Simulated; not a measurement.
## I(V) of Pt(100) / 5.5 Å vacuum / Fe(100)

Do two unlike metals across vacuum rectify? Test case: Pt(100) / 5.5 Å vacuum / Fe(100).

Main program and level: unnamed code; plane-wave DFT, PBE, PAW files, collinear spin; density and current solved under bias between two reservoirs (Landauer), atoms on ideal sites.

The cell holds 29 atoms: 13 Pt and 16 Fe. Its edges and angles: a = 2.773 Å, b = 2.773 Å, c = 66.002 Å, α = 90.0°, β = 90.0°, γ = 90.0°. It derives from Pt and Fe. Regions: left lead, 13 atoms (13 Pt); right lead, 16 atoms (16 Fe). Vacuum lies along c.

```
conductance at 0 V        : 2.1e13 S/m²
current density at -0.6 V : -1.12e13 A/m²
current density at -0.3 V : -6.60e12 A/m²
current density at 0.3 V  : 6.43e12 A/m²
current density at 0.6 V  : 1.81e13 A/m²
voltage drop at 0.6 V     : 0.595 V
```

**Reading.** The junction passes 1.8e13 A/m² at 0.6 V and has a conductance of 2.1e13 S/m² at 0 V. With 0.021 G0 per surface cell the junction is in the tunnelling regime. 99.2 % of the bias falls between the cuts in the two leads at 0.6 V, the rest at the reservoirs. From 0.3 to 0.6 V in size, I/V changes by a factor of 1.4 on the positive branch (superlinear) and 0.85 on the negative one (near linear). On every other k-point the current differs by up to 31 % (at 0.6 V), so the mesh isn't converged. Spin-orbit coupling is left out, which matters for Pt. One magnetic start was tried, and the two spins conduct in parallel without mixing. Fe(100) is compressed by 3.3 % in plane to fit Pt(100), at its own atomic volume.

Q: Write an input and a launch command for the first run that leads to these results.

A: The input that was run:

input.yaml

```yaml
crystal:
  lattice:
    - [2.7731313745, 0.0, 0.0]
    - [0.0, 2.7731313745, 0.0]
    - [0.0, 0.0, 66.0016048906]
  atoms:
    - { symbol: Pt, position: [0.0, 0.0, 0.1060580271] }
    - { symbol: Pt, position: [0.5, 0.5, 0.1357679107] }
    - { symbol: Pt, position: [0.0, 0.0, 0.1654777943] }
    - { symbol: Pt, position: [0.5, 0.5, 0.195187678] }
    - { symbol: Pt, position: [0.0, 0.0, 0.2248975616] }
    - { symbol: Pt, position: [0.5, 0.5, 0.2546074452] }
    - { symbol: Pt, position: [0.0, 0.0, 0.2843173288] }
    - { symbol: Pt, position: [0.5, 0.5, 0.3140272124] }
    - { symbol: Pt, position: [0.0, 0.0, 0.3437370961] }
    - { symbol: Pt, position: [0.5, 0.5, 0.3734469797] }
    - { symbol: Pt, position: [0.0, 0.0, 0.4031568633] }
    - { symbol: Pt, position: [0.5, 0.5, 0.4328667469] }
    - { symbol: Pt, position: [0.0, 0.0, 0.4625766305] }
    - { symbol: Fe, position: [0.0, 0.0, 0.5459079375], spin: 3.0 }
    - { symbol: Fe, position: [0.5, 0.5, 0.5691102066], spin: 3.0 }
    - { symbol: Fe, position: [0.0, 0.0, 0.5923124756], spin: 3.0 }
    - { symbol: Fe, position: [0.5, 0.5, 0.6155147446], spin: 3.0 }
    - { symbol: Fe, position: [0.0, 0.0, 0.6387170136], spin: 3.0 }
    - { symbol: Fe, position: [0.5, 0.5, 0.6619192827], spin: 3.0 }
    - { symbol: Fe, position: [0.0, 0.0, 0.6851215517], spin: 3.0 }
    - { symbol: Fe, position: [0.5, 0.5, 0.7083238207], spin: 3.0 }
    - { symbol: Fe, position: [0.0, 0.0, 0.7315260897], spin: 3.0 }
    - { symbol: Fe, position: [0.5, 0.5, 0.7547283588], spin: 3.0 }
    - { symbol: Fe, position: [0.0, 0.0, 0.7779306278], spin: 3.0 }
    - { symbol: Fe, position: [0.5, 0.5, 0.8011328968], spin: 3.0 }
    - { symbol: Fe, position: [0.0, 0.0, 0.8243351658], spin: 3.0 }
    - { symbol: Fe, position: [0.5, 0.5, 0.8475374349], spin: 3.0 }
    - { symbol: Fe, position: [0.0, 0.0, 0.8707397039], spin: 3.0 }
    - { symbol: Fe, position: [0.5, 0.5, 0.8939419729], spin: 3.0 }
magnetization:
  spin_polarized: true
kpoints:
  mp_grid: { grid: [7, 7, 1] }
hamiltonian:
  xc: pbe
scf:
  occupations: { method: fermi_dirac, width: 0.1 }
  max_iter: 80
output:
  current_voltage:
    leads: [[5, 7], [20, 22]]
    bias: [0.3, -0.3, 0.6, -0.6]
    kmesh: [16, 16]
    de: 0.036
    electrode_ends: [12, 13]
  write_potential: true
  write_density: true
  volumetric_format: npy
  elf: true
```

Started as:

```console
dft run input.yaml --threads 4 --pin off --max-ram 15360MiB --backend cpu --events-out ev --progress --plain --runs-dir out
```

The run (SCF and current under bias, PBE, spin-polarised, Fe16Pt13, 29 atoms, k-mesh 7×7×1, cutoff 420 eV) took 78 min on 4 threads of Arm Neoverse V1, shared host.

[Logs are printed without paths, hosts, clocks, repeated set-up lines and the standing remarks that a program may print on its own settings, such as how far it seeks lower states.]

[Hosts, paths, dates, database ids (printed as entryN), source tags and the programs' standing remarks are cut or masked in the printed files.]
